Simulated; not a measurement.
# Convergence of a linear-scaling basis for cubic perovskite-type CsPbBr3, size series (40 atoms)

Aim: test how closely localised support functions follow the reference on cubic perovskite-type CsPbBr3, size series (40 atoms), and at what cost. A setting counts as converged where the r.m.s. difference of forces stays under 1 % of the r.m.s. force.

Program: an electronic-structure code. Level of theory: Kohn-Sham DFT, PBE, PAW (set soft_2), plane waves. Results are calculated unless marked as measured.

### 1. The starting structure

The cell holds 40 atoms: 8 Cs, 8 Pb and 24 Br. Its edges and angles: a = 11.740 Å, b = 11.740 Å, c = 11.740 Å, α = 90.0°, β = 90.0°, γ = 90.0°. It derives from CsPbBr3 (cubic perovskite-type), repeated 2×2×2. Cubic perovskite-type CsPbBr3 (cell 5.87, 5.87, 5.87, 90, 90, 90), 2 x 2 x 2 conventional cells; every coordinate displaced by a Gaussian of 0.08 Å.

Before any run, some limits are plain. The Brillouin zone is sampled at Γ only, in a cell whose shortest periodic width is 12 Å. Spin–orbit coupling is left out, which matters for the levels of the heavy elements.

### 2. Plane-wave single point

The first run fixes the reference, at a cutoff of 420 eV.

The input, input.yaml:

```yaml
crystal:
  lattice:
    - [11.74, 0.0, 0.0]
    - [0.0, 11.74, 0.0]
    - [0.0, 0.0, 11.74]
  atoms:
    - { symbol: Cs, position: [0.00065, 0.00087, 0.99234] }
    - { symbol: Pb, position: [0.2555, 0.25102, 0.24468] }
    - { symbol: Br, position: [0.24558, 0.25758, 0.99825] }
    - { symbol: Br, position: [0.98766, 0.24812, 0.24485] }
    - { symbol: Br, position: [0.25292, 0.98938, 0.2498] }
    - { symbol: Cs, position: [0.00231, 0.99337, 0.4905] }
    - { symbol: Pb, position: [0.23226, 0.25494, 0.75593] }
    - { symbol: Br, position: [0.2602, 0.25065, 0.51146] }
    - { symbol: Br, position: [0.00119, 0.26449, 0.75044] }
    - { symbol: Br, position: [0.23917, 0.00633, 0.75493] }
    - { symbol: Cs, position: [0.0114, 0.50016, 0.98879] }
    - { symbol: Pb, position: [0.25274, 0.75557, 0.24232] }
    - { symbol: Br, position: [0.24163, 0.7493, 0.00819] }
    - { symbol: Br, position: [0.00537, 0.7554, 0.25712] }
    - { symbol: Br, position: [0.23294, 0.50485, 0.25167] }
    - { symbol: Cs, position: [0.99427, 0.4886, 0.491] }
    - { symbol: Pb, position: [0.25224, 0.76107, 0.74094] }
    - { symbol: Br, position: [0.25964, 0.75884, 0.49648] }
    - { symbol: Br, position: [0.00219, 0.74721, 0.76225] }
    - { symbol: Br, position: [0.24795, 0.50245, 0.73952] }
    - { symbol: Cs, position: [0.4945, 0.99163, 0.99722] }
    - { symbol: Pb, position: [0.77442, 0.25648, 0.26328] }
    - { symbol: Br, position: [0.74742, 0.24117, 0.00159] }
    - { symbol: Br, position: [0.49767, 0.25286, 0.24672] }
    - { symbol: Br, position: [0.74932, 0.00065, 0.25991] }
    - { symbol: Cs, position: [0.50671, 0.0062, 0.49339] }
    - { symbol: Pb, position: [0.76104, 0.25983, 0.75896] }
    - { symbol: Br, position: [0.7506, 0.23758, 0.50302] }
    - { symbol: Br, position: [0.49459, 0.2577, 0.75608] }
    - { symbol: Br, position: [0.74466, 0.00618, 0.74647] }
    - { symbol: Cs, position: [0.49778, 0.49912, 0.99351] }
    - { symbol: Pb, position: [0.74701, 0.75066, 0.24729] }
    - { symbol: Br, position: [0.76005, 0.74735, 0.99647] }
    - { symbol: Br, position: [0.50827, 0.75879, 0.25895] }
    - { symbol: Br, position: [0.73418, 0.50345, 0.24538] }
    - { symbol: Cs, position: [0.49421, 0.49537, 0.50892] }
    - { symbol: Pb, position: [0.75273, 0.75725, 0.75002] }
    - { symbol: Br, position: [0.75274, 0.75572, 0.49694] }
    - { symbol: Br, position: [0.50168, 0.75946, 0.74321] }
    - { symbol: Br, position: [0.75682, 0.49477, 0.74803] }
kpoints:
  mp_grid: { grid: [1, 1, 1] }
hamiltonian:
  xc: pbe
scf:
  occupations: { method: fermi_dirac, width: 0.05 }
output:
  forces: true
  stress: true
  populations: true
  dos:
    method: { smearing: { sigma: 0.1 } }
    de: 0.1
    projected: { site_lists: { Br: [Br], Cs: [Cs], Pb: [Pb] } }
  eigenvalues: true
  write_density: true
  write_potential: true
  volumetric_format: npy
  elf: true
```

Command:

```
$ dft run input.yaml --threads 4 --pin off --max-ram 8192MiB --backend cpu --events-out ev --progress --plain --runs-dir out
```

Numbers of over 12 decimals in the logs are rounded to 6 here.

The program printed:

```text
Engine: dft, aarch64-unknown-linux-gnu
Pseudopotentials: kind: paw
Pseudopotential: Cs, paw, valence charge 9, recommended cutoff 420 eV (normal), Cs.paw
Pseudopotential: Pb, paw, valence charge 14, recommended cutoff 420 eV (normal), Pb.paw
Pseudopotential: Br, paw, valence charge 7, recommended cutoff 420 eV (normal), Br.paw
[... 5 lines on functional and potentials left out ...]
Crystal: 40 atoms, lattice volume = 1618.096 Å³
Basis set: ecut = 420 eV, 31463 PW (Γ), exchange–correlation on 160×160×160 points (8 copies of the dense FFT grid, shifted against one another)
Bands: 216, of which v1, the nominal top of the filled ones, is band 176 counted from 1 (175 counted from 0)
Symmetry: 1 space group operations
Space group: P1 (ITA 1), of the structure as read, at distance tolerance 1.2e-4 Å
k-points: 1
[... 7 lines on functional and potentials left out ...]
Initial density: superposition of atomic densities (neutral atoms: chi_scale 0, normalization atom), corrected by the library's trained network
Initial wavefunctions: pseudopotential atomic-orbital guess
Functional: x = pbe(κ = 0.804, μ = 0.219515), c = pbe(β = 0.066725)
SCF iter   1: F=—  HF=-207459.618136 eV  |F-HF|=—  |Δ(HF+E_count)|=         —  Δρ=3.96e-3  dr2=3.41e-1  ethr=1.77e-3  ⟨swp⟩=13.0  Hψ=1285  notcnv=0  defer=15
preconditioner: auto → Resta (q_TF=auto, 2.116 Å⁻¹)  ε∞=2.8  [insulator: Δε(μ)=1.554 eV  Ē_g=12.701 eV  σ=0.050 eV  W_gap=1.00  n_scr=250 (ndim 8)  ℏωp=16.9 eV  f_vac=0.058  D(μ)=0.00/eV (n_scr^D=0)  ε∞_Penn≈2.8]
SCF iter   2: F=—  HF=-207459.543005 eV  |F-HF|=—  |Δ(HF+E_count)|=   7.51e-2  Δρ=1.89e-3  dr2=6.05e-2  ethr=9.68e-5  ⟨swp⟩=2.0  Hψ=333  notcnv=0  defer=20
SCF iter   3: F=—  HF=-207459.532238 eV  |F-HF|=—  |Δ(HF+E_count)|=   1.08e-2  Δρ=3.99e-4  dr2=3.07e-3  ethr=1.72e-5  ⟨swp⟩=2.0  Hψ=292  notcnv=0  defer=20
SCF iter   4: F=—  HF=-207459.532332 eV  |F-HF|=—  |Δ(HF+E_count)|=   9.34e-5  Δρ=9.49e-5  dr2=3.45e-4  ethr=8.73e-7  ⟨swp⟩=2.0  Hψ=357  notcnv=0  defer=20
SCF iter   5: F=—  HF=-207459.532344 eV  |F-HF|=—  |Δ(HF+E_count)|=   1.17e-5  Δρ=3.01e-5  dr2=2.75e-5  ethr=9.80e-8  ⟨swp⟩=2.0  Hψ=357  notcnv=0  defer=20
SCF iter   6: F=—  HF=-207459.532339 eV  |F-HF|=—  |Δ(HF+E_count)|=   4.80e-6  Δρ=8.77e-6  dr2=2.95e-6  ethr=7.80e-9  ⟨swp⟩=2.0  Hψ=357  notcnv=0  defer=20
SCF iter   7: F=—  HF=-207459.532339 eV  |F-HF|=—  |Δ(HF+E_count)|=   2.35e-7  Δρ=3.04e-6  dr2=3.07e-7  ethr=8.38e-10  ⟨swp⟩=2.0  Hψ=363  notcnv=0  defer=20
SCF iter   8: F=-207459.532339 eV  HF=-207459.532339 eV  |F-HF|=2.21e-9  |Δ(HF+E_count)|=   1.53e-7  Δρ=9.78e-7  dr2=2.88e-8  ethr=2.84e-11  ⟨swp⟩=22.0  Hψ=2246  notcnv=0
SCF 1 converged in 8 iterations: F = -207459.532339 eV  dr2 = 2.88e-8
  greatest PAW one-centre occupation: 0.983 electrons in one spin orbital (limit 2), on the Pb atom at site 11 (counted from 0), in its partial waves of l = 2
SCF converged after 8 iterations
Free energy (F): -207459.532339 eV
Harris-Foulkes:  -207459.532339 eV  (|F-HF|=2.21e-9)
Internal energy: -207459.532337 eV  (E = F + TS)
E sigma→0 (E₀):  -207459.532338 eV
Entropy (-TS):   -0.000002 eV (-0.000 meV/atom)
Fermi energy:    4.590709 eV
--- Per-component energies (eV) ---
  E_band       = -1917.407649
  E_kinetic    = 6661.389719
  E_local      = -21383.398609  (includes V_loc(G=0)·N_el)
  E_nonlocal   = 4732.054335
  E_hartree    = 7860.835924
  E_xc         = -9531.121487
  E_vxc        = -4581.303793  (∫ρ·V_xc dr)
  E_paw        = -177666.214267  (= ΣΔE_a)
  E_vpaw       = -3067.818277  (= ΣTr[D̂ρ^β])
  E_aug_tail   = 0.000370  (compensation charges beyond the density's cutoff)
  E_ewald      = -18133.078323
  E_smearing   = -0.000002  (= −TS)
  E_closure    = -0.000000  (closes the sum)
  Σ components = -207459.532339   (vs F -207459.532339, Δ=0.00e0)
--- Forces (eV/Å), atoms counted from 1 ---
  atom   1  Cs    -0.06766246    -0.09359422     0.03474123
  atom   2  Pb     0.44205804     0.17977103     0.31615331
  atom   3  Br     0.03660584     0.04740913     0.66930174
  atom   4  Br     2.54809103    -0.12080625    -0.24212071
  atom   5  Br    -0.08281465     1.08602644     0.02248219
  atom   6  Cs    -0.03850760    -0.07811899    -0.00321864
  atom   7  Pb     1.14112423     0.01656836    -0.34780725
  atom   8  Br     0.07428346    -0.02201452    -0.58691124
  atom   9  Br    -0.51937251     0.11306924    -0.11097712
  atom  10  Br    -0.06557595    -0.23592540     0.05823367
  atom  11  Cs    -0.03350536     0.12518481     0.03945590
  atom  12  Pb     0.05609008    -0.55957639     0.23520025
  atom  13  Br    -0.06121473    -0.05474937    -0.87527184
  atom  14  Br     0.01528942     0.05620939     0.14151171
[...]
atom  39  Br    -0.01118936    -0.02947368     0.08394332
  atom  40  Br    -0.05080191     0.72775913    -0.09572247
  max |Σ_I F_I| component: 1.85e-5 eV/Å
--- Stress (GPa, compression-positive) ---
        3.457860      -0.002603      -0.025249
       -0.002603       2.910857       0.019762
       -0.025249       0.019762       2.938093
  P = ⅓ Tr σ = 3.1023 GPa (31.023 kbar)
--- Band table (eV) ---
  k-point 0: bands = ["-17.7477", "-17.7149", "-17.6669", "-17.6494", [... 200 levels ...], "8.9095", "8.9327", "8.9462", "8.9551", "8.9669", "8.9870", "9.0095", "9.0340", "9.0643", "9.0755", "9.0922", "9.1429"]
--- Löwdin populations: 40 sites ---
  site symbol       q [e]
     0     Cs      8.2266
     1     Pb     13.3444
     2     Br      7.3848
[...]
39     Br      7.4054
  spilling = 0.003104 (of n_electrons = 352.000000)
```

Elapsed: 15 s, on 4 threads of Arm Neoverse V2, shared host; peak memory 1.4 GiB.

Reading the cycles: dr2 is the Hartree energy of the density residual (eV), the measure of convergence; HF is the Harris–Foulkes estimate of the energy, which meets the free energy F at convergence.

Read from the output:

```
free energy                                      : -207459.5323 eV
free energy per atom                             : -5186.4883 eV/atom
SCF cycles                                       : 8
pressure                                         : 3.102 GPa
r.m.s. force component                           : 0.4106 eV/Å
longest force                                    : 2.562 eV/Å
Fermi energy                                     : 4.591 eV
gap (highest filled to lowest empty level) : 1.478 eV
spilling of the projection                       : 0.003104
```

The r.m.s. force component of 0.41 eV/Å sets the scale for the differences below.

### 3. Support functions low

With localised support functions most steps grow linearly with size, though the diagonalisation grows faster unless the density matrix is cut; this run measures error and cost at this size.

This step: Kohn-Sham DFT, PBE, PAW (set soft_2), localised support functions (low).

input.yaml, the sections that differ from step 2:

```yaml
scf:
  occupations: { method: fermi_dirac, width: 0.05 }
  eigensolver: { kind: { support_functions: { accuracy: low } } }
  max_iter: 150
output:
  forces: true
  eigenvalues: true
# crystal, kpoints, hamiltonian: as in step 2
```

The program printed:

```text
Warning: scf.eigensolver.kind.support_functions: disabling space-group detection — the functions' gradient is summed over unrotated k-points, so no spatial operation reduces the k-mesh or symmetrises the density; time reversal is kept, so that k and −k are solved as one point where they differ and the mesh holds both, and exact exchange and, on two spinor components, a DFT+U term hold to it where the run has them: [...]
settings of this run that can trade accuracy for cost: scf.eigensolver.kind.support_functions; scf.eigensolver.kind.support_functions.accuracy: low [...]
[...]
Crystal: 40 atoms, lattice volume = 1618.096 Å³
Basis set: ecut = 420 eV, 31463 PW (Γ), exchange–correlation on 160×160×160 points (8 copies of the dense FFT grid, shifted against one another)
Bands: 212, of which v1, the nominal top of the filled ones, is band 176 counted from 1 (175 counted from 0)
Symmetry: 1 space group operations
k-points: 1
[...]
SCF iter   1: F=—  HF=-207443.855189 eV  |F-HF|=—  |Δ(HF+E_count)|=         —  Δρ=2.00e-2  dr2=1.58e1  ethr=1.00e-1
[...]
SCF iter   9: F=—  HF=-207459.558064 eV  |F-HF|=—  |Δ(HF+E_count)|=   6.75e-4  Δρ=2.16e-5  dr2=1.07e-5  ethr=2.24e-8  κ⁻¹=3.2e-7(r=7)
SCF iter  10: F=-207459.558407 eV  HF=-207459.558406 eV  |F-HF|=6.97e-7  |Δ(HF+E_count)|=   3.42e-4  Δρ=7.20e-6  dr2=1.26e-6  ethr=3.04e-9
SCF 1 converged in 10 iterations: F = -207459.560889 eV  dr2 = 1.26e-6
[...]
SCF converged after 10 iterations
Stability not checked: this state was not tested for a lower state beside it, because the mixer in use, unlike msr1, does not test its closes by its own steps (another_mixer; see scf.mixing.algorithm and scf.lower_state_search)
Free energy (F): -207459.560889 eV
[...]
Internal energy: -207459.560888 eV  (E = F + TS)
E sigma→0 (E₀):  -207459.560888 eV
Entropy (-TS):   -0.000002 eV (-0.000 meV/atom)
Fermi energy:    4.590502 eV
[...]
Σ components = -207459.560889   (vs F -207459.560889, Δ=0.00e0)
--- Forces (eV/Å), atoms counted from 1 ---
  atom   1  Cs    -0.06762404    -0.09352327     0.03462059
  atom   2  Pb     0.44227904     0.18006560     0.31640401
  atom   3  Br     0.03661225     0.04743344     0.66923585
  atom   4  Br     2.54613865    -0.12073145    -0.24194943
[...]
atom  40  Br    -0.05075747     0.72667613    -0.09565846
  max |Σ_I F_I| component: 5.42e-3 eV/Å
--- Band table (eV) ---
[...]
```

Wall time 71 s (4 threads); peak memory 2.8 GiB; 4.5 min of CPU time.

The program notes that the band table was not solved further than the SCF left it and it switched symmetry off.

Keys that differ from the reference: support_functions.accuracy = "low" and scf.max_iter = 150.

Forces differ from the reference by 0.44 meV/Å r.m.s., 0.11 % of their size, well within a tolerance of 1 %; the energy by -0.71 meV/atom. It took 71 s and 10 cycles; the reference's time can't be set against it, since the two runs asked for unlike analyses.

### 4. Support functions medium

The cell is solved in localised support functions.

This step: Kohn-Sham DFT, PBE, PAW (set soft_2), localised support functions (medium).

input.yaml, the sections that differ from step 3:

```yaml
scf:
  occupations: { method: fermi_dirac, width: 0.05 }
  eigensolver: { kind: { support_functions: { accuracy: medium } } }
  max_iter: 150
# crystal, kpoints, hamiltonian, output: as in step 3
```

The program printed:

```text
[...]
Crystal: 40 atoms, lattice volume = 1618.096 Å³
Basis set: ecut = 420 eV, 31463 PW (Γ), exchange–correlation on 160×160×160 points (8 copies of the dense FFT grid, shifted against one another)
Bands: 212, of which v1, the nominal top of the filled ones, is band 176 counted from 1 (175 counted from 0)
Symmetry: 1 space group operations
k-points: 1
[...]
SCF iter   1: F=—  HF=-207443.855189 eV  |F-HF|=—  |Δ(HF+E_count)|=         —  Δρ=2.00e-2  dr2=1.58e1  ethr=1.00e-1
[...]
SCF iter  10: F=—  HF=-207459.558406 eV  |F-HF|=—  |Δ(HF+E_count)|=   3.42e-4  Δρ=7.20e-6  dr2=1.26e-6  ethr=3.04e-9  κ⁻¹=4.3e-7(r=7)
SCF iter  11: F=-207459.558648 eV  HF=-207459.558648 eV  |F-HF|=1.13e-7  |Δ(HF+E_count)|=   2.42e-4  Δρ=3.56e-6  dr2=2.90e-7  ethr=3.57e-10
SCF 1 converged in 11 iterations: F = -207459.560889 eV  dr2 = 2.90e-7
[...]
SCF converged after 11 iterations
[...]
Free energy (F): -207459.560889 eV
[...]
Internal energy: -207459.560888 eV  (E = F + TS)
E sigma→0 (E₀):  -207459.560889 eV
Entropy (-TS):   -0.000002 eV (-0.000 meV/atom)
Fermi energy:    4.590503 eV
[...]
Σ components = -207459.560889   (vs F -207459.560889, Δ=0.00e0)
--- Forces (eV/Å), atoms counted from 1 ---
  atom   1  Cs    -0.06764831    -0.09356125     0.03464046
  atom   2  Pb     0.44221811     0.18004679     0.31643209
  atom   3  Br     0.03658645     0.04741000     0.66925505
  atom   4  Br     2.54625148    -0.12075854    -0.24197716
[...]
atom  40  Br    -0.05074849     0.72669973    -0.09565955
  max |Σ_I F_I| component: 5.72e-3 eV/Å
--- Band table (eV) ---
[...]
```

The job ended after 76 s (4 threads; peak memory 2.8 GiB; 4.9 min of CPU time).

Keys that differ from the reference: support_functions.accuracy = "medium" and scf.max_iter = 150.

Forces differ from the reference by 0.42 meV/Å r.m.s., 0.10 % of their size, well within a tolerance of 1 %; the energy by -0.71 meV/atom. It took 76 s and 11 cycles; the reference's time can't be set against it, since the two runs asked for unlike analyses.

### 5. Support functions high

The cell is solved in localised support functions.

This step: Kohn-Sham DFT, PBE, PAW (set soft_2), localised support functions (high).

input.yaml, the sections that differ from step 4:

```yaml
scf:
  occupations: { method: fermi_dirac, width: 0.05 }
  eigensolver: { kind: { support_functions: { accuracy: high } } }
  max_iter: 150
# crystal, kpoints, hamiltonian, output: as in step 4
```

The program printed:

```text
[...]
Crystal: 40 atoms, lattice volume = 1618.096 Å³
Basis set: ecut = 420 eV, 31463 PW (Γ), exchange–correlation on 180×180×180 points (8 copies of the dense FFT grid, shifted against one another)
Bands: 212, of which v1, the nominal top of the filled ones, is band 176 counted from 1 (175 counted from 0)
Symmetry: 1 space group operations
k-points: 1
[...]
SCF iter   1: F=—  HF=-207443.709782 eV  |F-HF|=—  |Δ(HF+E_count)|=         —  Δρ=1.99e-2  dr2=1.57e1  ethr=1.00e-1
[...]
SCF iter  14: F=—  HF=-207459.561165 eV  |F-HF|=—  |Δ(HF+E_count)|=   1.48e-5  Δρ=7.83e-7  dr2=9.22e-9  ethr=5.00e-12  κ⁻¹=3.7e-6(r=7)
SCF iter  15: F=-207459.561177 eV  HF=-207459.561177 eV  |F-HF|=6.69e-10  |Δ(HF+E_count)|=   1.15e-5  Δρ=2.85e-7  dr2=1.57e-9  ethr=2.62e-12
SCF 1 converged in 15 iterations: F = -207459.561277 eV  dr2 = 1.57e-9
[...]
SCF converged after 15 iterations
[...]
Free energy (F): -207459.561277 eV
[...]
Internal energy: -207459.561275 eV  (E = F + TS)
E sigma→0 (E₀):  -207459.561276 eV
Entropy (-TS):   -0.000002 eV (-0.000 meV/atom)
Fermi energy:    4.590520 eV
[...]
Σ components = -207459.561277   (vs F -207459.561277, Δ=0.00e0)
--- Forces (eV/Å), atoms counted from 1 ---
  atom   1  Cs    -0.06764182    -0.09358948     0.03472659
  atom   2  Pb     0.44222186     0.17981959     0.31607022
  atom   3  Br     0.03658656     0.04741214     0.66925838
  atom   4  Br     2.54726477    -0.12076440    -0.24201308
[...]
atom  40  Br    -0.05079338     0.72735822    -0.09568824
  max |Σ_I F_I| component: 7.02e-5 eV/Å
--- Band table (eV) ---
[...]
```

It took 5.7 min on 4 threads; peak memory 6.6 GiB.

Keys that differ from the reference: support_functions.accuracy = "high" and scf.max_iter = 150.

Forces differ from the reference by 0.16 meV/Å r.m.s., 0.038 % of their size, well within a tolerance of 1 %; the energy by -0.72 meV/atom. It took 5.7 min and 15 cycles; the reference's time can't be set against it, since the two runs asked for unlike analyses.

### 6. Support functions medium, radius 4.32 Å

The radius confines each support function; a larger one gives more freedom and more work per atom.

This step: Kohn-Sham DFT, PBE, PAW (set soft_2), localised support functions (medium).

input.yaml, the sections that differ from step 5:

```yaml
scf:
  occupations: { method: fermi_dirac, width: 0.05 }
  eigensolver: { kind: { support_functions: { accuracy: medium, radius: 4.32 } } }
  max_iter: 150
# crystal, kpoints, hamiltonian, output: as in step 5
```

The program printed:

```text
Warning: scf.eigensolver.kind.support_functions: disabling space-group detection — the functions' gradient is summed over unrotated k-points, so no spatial operation reduces the k-mesh or symmetrises the density; time reversal is kept, so that k and −k are solved as one point where they differ and the mesh holds both, and exact exchange and, on two spinor components, a DFT+U term hold to it where the run has them: [...]
settings of this run that can trade accuracy for cost: scf.eigensolver.kind.support_functions [...]
Engine: dft, aarch64-unknown-linux-gnu
Pseudopotentials: kind: paw
Pseudopotential: Cs, paw, valence charge 9, recommended cutoff 420 eV (normal), Cs.paw
Pseudopotential: Pb, paw, valence charge 14, recommended cutoff 420 eV (normal), Pb.paw
Pseudopotential: Br, paw, valence charge 7, recommended cutoff 420 eV (normal), Br.paw
[... 5 lines on functional and potentials left out ...]
Error: SCF: the radius of support functions is under 4.83 Å, the least for these sites at the functions' level (scf.eigensolver.kind.support_functions.accuracy). Use scf.eigensolver.kind: auto, or type scf.eigensolver.kind.support_functions.radius at least as long, [...]
```

It took 2.3 s on 4 threads; peak memory 0.36 GiB.

The program refuses radii under 4.83 Å for these atoms at this level.

(Continued in part 2 of 2.)

[Logs are printed without paths, hosts, clocks, repeated set-up lines and the standing remarks that a program may print on its own settings, such as how far it seeks lower states.]

[Hosts, paths, dates, database ids (printed as entryN), source tags and the programs' standing remarks are cut or masked in the printed files.]
